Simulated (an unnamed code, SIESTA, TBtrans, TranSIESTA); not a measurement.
# Green-function transport: In chain with one bond drawn out by 0.5 Å

Which level of theory is enough for the transmission of In chain with one bond drawn out by 0.5 Å? The current runs along the third cell vector; the first and last atoms are layers of the leads.

Program: SIESTA 5.4.2, TranSIESTA 5.4.2, TBtrans 5.4.2 and the unnamed code. Level of theory: PBE, numerical atomic orbitals (DZP), PseudoDojo norm-conserving files converted to PSML; other levels are named step by step, in the first sound run; inputs show where later runs differ. Results are calculated unless marked as measured.

**1. Starting point**

The cell holds 10 atoms: 10 In. Cell: a = 9.000 Å, b = 9.000 Å, c = 30.000 Å, α = 90.0°, β = 90.0°, γ = 90.0°. Regions: left electrode layer, 3 atoms (3 In); scattering region, 4 atoms (4 In); right electrode layer, 3 atoms (3 In). Vacuum lies along a and b. The structure's axis is c.

As a file:

```cif
data_structure
_symmetry_space_group_name_H-M 'P 1'
_symmetry_Int_Tables_number 1
_cell_length_a 9.0000
_cell_length_b 9.0000
_cell_length_c 30.0000
_cell_angle_alpha 90.000
_cell_angle_beta 90.000
_cell_angle_gamma 90.000
_cell_volume 2430.00
loop_
_atom_site_label
_atom_site_type_symbol
_atom_site_fract_x
_atom_site_fract_y
_atom_site_fract_z
_atom_site_occupancy
In1 In 0.50000 0.50000 0.04917 1
In2 In 0.50000 0.50000 0.14750 1
In3 In 0.50000 0.50000 0.24583 1
In4 In 0.50000 0.50000 0.34417 1
In5 In 0.50000 0.50000 0.44250 1
In6 In 0.50000 0.50000 0.55750 1
In7 In 0.50000 0.50000 0.65583 1
In8 In 0.50000 0.50000 0.75417 1
In9 In 0.50000 0.50000 0.85250 1
In10 In 0.50000 0.50000 0.95083 1
```

**2. The electrode**

The half-infinite leads enter through self-energies, which come from the Hamiltonian of one bulk principal layer. This run also gives the lead's Fermi level, to which the junction is matched.

The input, ELEC.fdf:

```
SystemLabel ELEC
NumberOfAtoms 3
NumberOfSpecies 1
%block ChemicalSpeciesLabel
  1 49 In
%endblock ChemicalSpeciesLabel
LatticeConstant 1.0 Ang
%block LatticeVectors
  9.000000 0.000000 0.000000
  0.000000 9.000000 0.000000
  0.000000 0.000000 8.850000
%endblock LatticeVectors
AtomicCoordinatesFormat Ang
%block AtomicCoordinatesAndAtomicSpecies
  4.500000 4.500000 1.475000 1
  4.500000 4.500000 4.425000 1
  4.500000 4.500000 7.375000 1
%endblock AtomicCoordinatesAndAtomicSpecies
XC.Functional GGA
XC.Authors PBE
PAO.BasisSize DZP
PAO.EnergyShift 0.01 Ry
PAO.SplitNorm 0.15
Mesh.Cutoff 250 Ry
ElectronicTemperature 300 K
Spin non-polarized
MaxSCFIterations 200
SCF.MustConverge true
SCF.DM.Tolerance 0.0001
SCF.H.Tolerance 0.001 eV
SCF.Mixer.Method Pulay
SCF.Mixer.Weight 0.1
SCF.Mixer.History 10
WriteMullikenPop 1
%block kgrid.MonkhorstPack
  1 0 0 0.0
  0 1 0 0.0
  0 0 34 0.0
%endblock kgrid.MonkhorstPack
Diag.ParallelOverK true
TS.HS.Save true
TS.DE.Save true
```

Command:

```console
OMP_NUM_THREADS=1 mpirun -n 2 siesta ELEC.fdf > dzp.lead.out
```

Output:

```text
[set-up: chosen lines alone; mixer, timer, moment and ruler lines and repeats of a warning are left out throughout]
                           *  WELCOME TO SIESTA  *
reinit: Reading from file ELEC.fdf
reinit: System Label: ELEC
Semicore shell(s) with 10 electrons included in the valence for In
%block PAO.Basis                 # Define Basis set
# WARNING: This information might be incomplete!
In                    4                    # Species label, number of l-shells
 n=5   0   2                         # n, l, Nzeta
   6.130      4.466
   1.000      1.000
 n=5   1   2                         # n, l, Nzeta
   8.345      6.217
   1.000      1.000
 n=4   2   1                         # n, l, Nzeta
   3.597
   1.000
 n=5   2   1                         # n, l, Nzeta
   8.345
   1.000
%endblock PAO.Basis
siesta: System type = chain
initatomlists: Number of atoms, orbitals, and projectors:      3    54    54
redata: Spin configuration                          = none
redata: Mesh Cutoff                                 =   250.0000 Ry
redata: Max. number of SCF Iter                     =      200
Total number of electrons:    39.000000
siesta: k-grid: Number of k-points = 18
Attempting to read DM from file... Failed...
InitMesh: MESH = 90 x 90 x 90 = 729000
InitMesh: Mesh cutoff (required, used) =   250.000   276.377 Ry
[...]
iscf     Eharris(eV)        E_KS(eV)     FreeEng(eV)     dDmax    Ef(eV) dHmax(eV)
   scf:    1    -5420.057316    -5417.479742    -5417.495889  1.005322 -2.890568  2.752802
   scf:    2    -5417.592046    -5417.536656    -5417.553728  0.013299 -2.950354  2.347278
   scf:    3    -5417.794392    -5417.682899    -5417.699506  0.066799 -3.266799  0.216751
   scf:    4    -5417.681399    -5417.682838    -5417.699871  0.013724 -3.313941  0.290485
   scf:    5    -5417.687239    -5417.685284    -5417.701737  0.008960 -3.247076  0.004113
   scf:    6    -5417.685169    -5417.685230    -5417.701706  0.001023 -3.253702  0.038081
   scf:    7    -5417.685343    -5417.685291    -5417.701737  0.001127 -3.246104  0.000205
   scf:    8    -5417.685290    -5417.685290    -5417.701737  0.000012 -3.246141  0.000552
SCF Convergence by DM+H criterion
max |DM_out - DM_in|         :     0.0000121454
max |H_out - H_in|      (eV) :     0.0005522013
SCF cycle converged after 8 iterations
[...]
siesta: E_KS(eV) =            -5417.6853
[...]
Max    0.000000    constrained
[...]
siesta: Final energy (eV):
siesta:  Band Struct. =    -589.608682
siesta:       Kinetic =    3422.247604
siesta:       Hartree =    3425.151926
siesta:         Edftu =       0.000000
siesta:       Eso     =       0.000000
siesta:    Ext. field =       0.000000
siesta:         Exch. =   -1536.921609
siesta:         Corr. =     -95.697169
siesta:     Bulk bias =       0.000000
siesta:   Exch.-corr. =   -1632.618778
siesta:  Ion-electron =   -9922.664738
siesta:       Ion-ion =    -709.801305
siesta:       Ekinion =       0.000000
siesta: D3 dispersion =       0.000000
siesta:         Total =   -5417.685290
siesta:         Fermi =      -3.246141
[...]
WARNING: BASIS_ENTHALPY and BASIS_HARRIS_ENTHALPY files are deprecated. They will be removed in future releases.
[...]
Mulliken Atomic Populations:
Atom #   charge [q] valence [e]  Species
     1     0.000000   13.000000  In
     2     0.000000   13.000000  In
     3    -0.000000   13.000000  In
--------------------
 Total     0.000000
[...]
Job completed
Job completed
```

It took 5.9 s on 2 MPI ranks of Arm Neoverse V2, shared host; peak memory 0.45 GiB.

This step gave:

| Item | Value |
| --- | --- |
| free energy | -5417.7017 eV |
| Fermi energy | -3.246 eV |
| orbitals | 54 |
| largest coupling past the next principal layer | 0 eV |

SIESTA lists orbital radii in bohr. The longest on the lead's atoms, 8.35 bohr, is 4.42 Å, so two such orbitals overlap up to 8.83 Å; the nearest atoms of layers two apart are 11.80 Å apart. The projectors of the pseudopotentials let the Hamiltonian reach a little farther than the overlap.

A principal layer may touch only the next one. The stored Hamiltonian has no element past the next layer.

**3. The junction at zero bias, case PBE, DZP**

This step: PBE, numerical atomic orbitals (DZP), PseudoDojo norm-conserving files converted to PSML; open system by non-equilibrium Green functions (TranSIESTA 5.4.2).

The scattering region is made self-consistent with the leads attached; the density comes from a contour in the complex plane, and the charge is free to flow in or out.

The input, DEV.fdf:

```
SystemLabel DEV
NumberOfAtoms 10
NumberOfSpecies 1
%block ChemicalSpeciesLabel
  1 49 In
%endblock ChemicalSpeciesLabel
LatticeConstant 1.0 Ang
%block LatticeVectors
  9.000000 0.000000 0.000000
  0.000000 9.000000 0.000000
  0.000000 0.000000 30.000000
%endblock LatticeVectors
AtomicCoordinatesFormat Ang
%block AtomicCoordinatesAndAtomicSpecies
  4.500000 4.500000 1.475000 1
  4.500000 4.500000 4.425000 1
  4.500000 4.500000 7.375000 1
  4.500000 4.500000 10.325000 1
  4.500000 4.500000 13.275000 1
  4.500000 4.500000 16.725000 1
  4.500000 4.500000 19.675000 1
  4.500000 4.500000 22.625000 1
  4.500000 4.500000 25.575000 1
  4.500000 4.500000 28.525000 1
%endblock AtomicCoordinatesAndAtomicSpecies
XC.Functional GGA
XC.Authors PBE
PAO.BasisSize DZP
PAO.EnergyShift 0.01 Ry
PAO.SplitNorm 0.15
Mesh.Cutoff 250 Ry
ElectronicTemperature 300 K
Spin non-polarized
MaxSCFIterations 200
SCF.MustConverge true
SCF.DM.Tolerance 0.002
SCF.H.Tolerance 0.03 eV
TS.SCF.DM.Tolerance 0.0001
TS.SCF.H.Tolerance 2.205e-04 Ry
SCF.Mixer.Method Pulay
SCF.Mixer.Weight 0.1
SCF.Mixer.History 10
WriteMullikenPop 1
%block kgrid.MonkhorstPack
  1 0 0 0.0
  0 1 0 0.0
  0 0 5 0.0
%endblock kgrid.MonkhorstPack
%block TS.Elecs
  Left
  Right
%endblock TS.Elecs
%block TS.Elec.Left
  HS ELEC.TSHS
  DM-init bulk
  chemical-potential Left
  semi-inf-direction -A3
  electrode-position 1
  bulk true
  Eta 0.0001 eV
  Out-of-core true
  tbt.Out-of-core false
%endblock TS.Elec.Left
%block TS.Elec.Right
  HS ELEC.TSHS
  DM-init bulk
  chemical-potential Right
  semi-inf-direction +A3
  electrode-position end -1
  bulk true
  Eta 0.0001 eV
  Out-of-core true
  tbt.Out-of-core false
%endblock TS.Elec.Right
%block TS.ChemPots
  Left
  Right
%endblock TS.ChemPots
%block TS.ChemPot.Left
  mu V/2
  contour.eq
    begin
      C-Left
      T-Left
    end
%endblock TS.ChemPot.Left
%block TS.Contour.C-Left
  part circle
  from -40.0 eV + V/2 to -10 kT + V/2
  points 25
  method g-legendre
%endblock TS.Contour.C-Left
%block TS.Contour.T-Left
  part tail
  from prev to inf
  points 10
  method g-fermi
%endblock TS.Contour.T-Left
%block TS.ChemPot.Right
  mu -V/2
  contour.eq
    begin
      C-Right
      T-Right
    end
%endblock TS.ChemPot.Right
%block TS.Contour.C-Right
  part circle
  from -40.0 eV - V/2 to -10 kT - V/2
  points 25
  method g-legendre
%endblock TS.Contour.C-Right
%block TS.Contour.T-Right
  part tail
  from prev to inf
  points 10
  method g-fermi
%endblock TS.Contour.T-Right
TS.Elecs.Neglect.Principal true
TS.Contours.Eq.Pole 2.5 eV
%block TS.Contours.nEq
  neq
%endblock TS.Contours.nEq
%block TS.Contour.nEq.neq
  part line
  from -|V|/2 - 5 kT to |V|/2 + 5 kT
  delta 0.02 eV
  method mid-rule
%endblock TS.Contour.nEq.neq
SaveElectrostaticPotential true
DM.UseSaveDM true
SolutionMethod transiesta
TS.Voltage 0 eV
TS.SCF.dQ.Converge false
TS.Contours.nEq.Eta 0.005 eV
```

Command:

```console
OMP_NUM_THREADS=1 mpirun -n 2 siesta DEV.fdf > dzp.scf0.out
```

Output:

```text
[set-up: chosen lines alone; mixer, timer, moment and ruler lines and repeats of a warning are left out throughout]
                           *  WELCOME TO SIESTA  *
reinit: Reading from file DEV.fdf
reinit: System Label: DEV
Semicore shell(s) with 10 electrons included in the valence for In
# WARNING: This information might be incomplete!
siesta: System type = chain
initatomlists: Number of atoms, orbitals, and projectors:     10   180   180
redata: Spin configuration                          = none
redata: Mesh Cutoff                                 =   250.0000 Ry
redata: Max. number of SCF Iter                     =      200
Total number of electrons:   130.000000
siesta: k-grid: Number of k-points = 3
ts: Voltage                                         =    0.0000 Volts
ts: Electronic temperature                          =  300.000000 K
ts: Solution method                                 =    BTD
ts:           >> Electrodes <<
ts: >> Left
ts:   Semi-infinite direction for electrode         = negative wrt. E3
ts:   Chemical shift                                =    0.000000 eV
ts:   Electronic temperature                        =  300.000000 K
ts:   Bulk H, S in electrode region                 =    T
ts: >> Right
ts:   Semi-infinite direction for electrode         = positive wrt. E3
ts:   Chemical shift                                =    0.000000 eV
ts:   Electronic temperature                        =  300.000000 K
ts:   Bulk H, S in electrode region                 =    T
ts:            >> Residual contour <<
ts:    Number of poles                              =   16
ts:          >> Equilibrium contour <<
 Left principal cell is perfect!
 Right principal cell is perfect!
Attempting to read DM, EDM from TSDE file... Failed...
Attempting to read DM from file... Failed...
transiesta: Initialization run using siesta
InitMesh: MESH = 90 x 90 x 288 = 2332800
InitMesh: Mesh cutoff (required, used) =   250.000   254.709 Ry
[...]
iscf     Eharris(eV)        E_KS(eV)     FreeEng(eV)     dDmax    Ef(eV) dHmax(eV)
   scf:    1   -18061.408332   -18056.206071   -18056.257925  1.020744 -2.867613  9.756133
   scf:    2   -17958.038307   -18028.993048   -18029.045034  0.350422 -3.154374 27.024558
   scf:    3   -18046.557181   -18057.329223   -18057.387792  0.279581 -2.884904  7.047096
   scf:    4   -18056.842076   -18057.139479   -18057.197418  0.028343 -2.910723  8.098147
   scf:    5   -18058.175387   -18058.584550   -18058.658219  0.097420 -3.332274  1.534574
   scf:    6   -18058.687653   -18058.638862   -18058.712497  0.006606 -3.329410  1.236450
   scf:    7   -18058.762394   -18058.730551   -18058.804292  0.024302 -3.345253  0.762832
   scf:    8   -18058.196139   -18058.597862   -18058.668321  0.029037 -3.290570  2.254695
   scf:    9   -18058.653241   -18058.740900   -18058.811418  0.027237 -3.328584  0.511732
   scf:   10   -18058.752500   -18058.747234   -18058.817922  0.001959 -3.327254  0.361773
   scf:   11   -18058.755253   -18058.753206   -18058.824153  0.003808 -3.324139  0.083331
   scf:   12   -18058.753332   -18058.753763   -18058.824763  0.002667 -3.322197  0.065123
   scf:   13   -18058.753644   -18058.753827   -18058.824948  0.000918 -3.322879  0.016779
SCF Convergence by DM+H criterion
max |DM_out - DM_in|         :     0.0009182209
max |H_out - H_in|      (eV) :     0.0167788171
SCF cycle converged after 13 iterations
[...]
*  WELCOME TO TRANSIESTA  *
[...]
transiesta: Initializing bulk DM in electrodes.
[...]
transiesta: Charge distribution, target =    130.00000
Total charge                  [Q]  :    129.99120
Device                        [D]  :     51.15255
Left                          [E1] :    38.15979
Left                 / device [C1] :     0.83943
Right                         [E2] :    38.15979
Right                / device [C2] :     0.83943
Other                         [O]  :      0.84021
Excess charge                [dQ]  : -8.79573E-03
ts-q:         D        E1        C1        E2        C2         dQ
ts-q:    51.327    38.160     0.841    38.160     0.841  0.169E+00
[...]
iscf     Eharris(eV)        E_KS(eV)     FreeEng(eV)     dDmax    Ef(eV) dHmax(eV)
ts-scf:    1   -22481.652261   -22481.559096   -22481.559096  0.025616 -3.322879  1.200944
ts-q:    50.100    38.160     0.744    38.160     0.743 -0.125E+01
ts-scf:    2   -22461.849334   -22474.741577   -22474.741577  0.107235 -3.322879  6.670549
ts-q:    51.128    38.160     0.845    38.160     0.845 -0.220E-01
ts-scf:    3   -22486.300868   -22481.149834   -22481.149834  0.086681 -3.322879  0.233856
ts-q:    51.152    38.160     0.844    38.160     0.845  0.295E-03
ts-scf:    4   -22481.265780   -22481.207126   -22481.207126  0.004068 -3.322879  0.063698
ts-q:    51.153    38.160     0.847    38.160     0.843  0.285E-02
ts-scf:    5   -22481.268233   -22481.237889   -22481.237889  0.003531 -3.322879  0.108203
ts-q:    51.153    38.160     0.846    38.160     0.846  0.568E-02
ts-scf:    6   -22481.314140   -22481.276110   -22481.276110  0.003752 -3.322879  0.027044
ts-q:    51.151    38.160     0.847    38.160     0.847  0.492E-02
ts-scf:    7   -22481.288064   -22481.282187   -22481.282187  0.000770 -3.322879  0.023570
ts-q:    51.152    38.160     0.845    38.160     0.845  0.209E-02
ts-scf:    8   -22481.212440   -22481.247568   -22481.247568  0.001644 -3.322879  0.015208
ts-q:    51.151    38.160     0.845    38.160     0.845  0.165E-02
ts-scf:    9   -22481.254293   -22481.250964   -22481.250964  0.000351 -3.322879  0.007005
ts-q:    51.152    38.160     0.846    38.160     0.846  0.356E-02
ts-scf:   10   -22481.275275   -22481.263001   -22481.263001  0.000385 -3.322879  0.001510
ts-q:    51.151    38.160     0.846    38.160     0.846  0.218E-02
ts-scf:   11   -22481.251895   -22481.257538   -22481.257538  0.000133 -3.322879  0.007047
ts-q:    51.152    38.160     0.846    38.160     0.846  0.321E-02
ts-scf:   12   -22481.265169   -22481.261289   -22481.261289  0.000117 -3.322879  0.000232
ts-q:    51.152    38.160     0.846    38.160     0.846  0.300E-02
ts-scf:   13   -22481.259995   -22481.260656   -22481.260656  0.000033 -3.322879  0.001593
SCF Convergence by DM+H criterion
max |DM_out - DM_in|         :     0.0000332647
max |H_out - H_in|      (eV) :     0.0015933001
     Q(TS) - Q(dev)          :     0.0029950592
SCF cycle converged after 13 iterations
[...]
siesta: E_KS(eV) =           -18058.6906
[...]
Max    0.490591    constrained
[...]
Max    0.490591    constrained
[...]
transiesta: Charge distribution, target =    130.00000
Total charge                  [Q]  :    130.00300
Device                        [D]  :     51.15161
Left                          [E1] :    38.15979
Left                 / device [C1] :     0.84580
Right                         [E2] :    38.15979
Right                / device [C2] :     0.84580
Other                         [O]  :      0.84021
Excess charge                [dQ]  :  2.99506E-03
[...]
siesta: Final energy (eV):
siesta:  Band Struct. =   -1978.161342
siesta:       Kinetic =   11408.054070
siesta:       Hartree =   11337.601854
siesta:         Edftu =       0.000000
siesta:       Eso     =       0.000000
siesta:    Ext. field =       0.000000
siesta:         Exch. =   -5122.786412
siesta:         Corr. =    -318.815923
siesta:     Bulk bias =       0.000000
siesta:   Exch.-corr. =   -5441.602335
siesta:  Ion-electron =  -32930.463163
siesta:       Ion-ion =   -2432.281056
siesta:       Ekinion =       0.000000
siesta: D3 dispersion =       0.000000
siesta:         Total =  -18058.690629
ts:         E-dN  =       0.000000
ts:     Band Stru =    -799.906512
ts:       Kinetic =    4566.197123
ts:      Ion-elec =  -30511.176243
ts:         Total =  -22481.260656
siesta:         Fermi =      -3.322879
siesta: Atomic forces (eV/Ang):
siesta:      1    0.000000    0.000000   -0.001243
siesta:      2    0.000000    0.000000    0.006194
siesta:      3   -0.000000    0.000000   -0.019088
siesta:      4    0.000000    0.000000   -0.219308
siesta:      5    0.000000    0.000000    0.490581
siesta:      6    0.000000    0.000000   -0.490591
siesta:      7   -0.000000    0.000000    0.219303
siesta:      8    0.000000    0.000000    0.019090
siesta:      9    0.000000    0.000000   -0.006186
siesta:     10    0.000000    0.000000    0.001249
siesta: ----------------------------------------
siesta:    Tot    0.000000    0.000000    0.000000
[...]
WARNING: BASIS_ENTHALPY and BASIS_HARRIS_ENTHALPY files are deprecated. They will be removed in future releases.
[...]
Mulliken Atomic Populations:
Atom #   charge [q] valence [e]  Species
     1     0.000000   13.000000  In
     2    -0.000089   13.000089  In
     3    -0.002704   13.002704  In
     4    -0.015257   13.015257  In
     5     0.016554   12.983446  In
     6     0.016554   12.983446  In
     7    -0.015259   13.015259  In
     8    -0.002705   13.002705  In
     9    -0.000089   13.000089  In
    10    -0.000000   13.000000  In
--------------------
 Total    -0.002995
[...]
dhscf: Vacuum level (max, mean) =   -0.017606   -0.068569 eV
[...]
Job completed
Job completed
```

Elapsed: 40 s, on 2 MPI ranks; peak memory 0.75 GiB.

Numbers from this step:

| Quantity | Value |
| --- | --- |
| orbitals | 180 |
| excess charge of the open region | 0.003 e |

The open region is not held to a fixed charge; it ends 0.003 electron over neutrality, which is small.

[end of part 1 of 4]

[Logs are printed without paths, hosts, clocks, repeated set-up lines and the standing remarks that a program may print on its own settings, such as how far it seeks lower states.]

[Hosts, paths, dates, database ids (printed as entryN), source tags and the programs' standing remarks are cut or masked in the printed files.]

[The hand estimate by Mott's formula is printed only where it lies within 25 % of the full integral.]
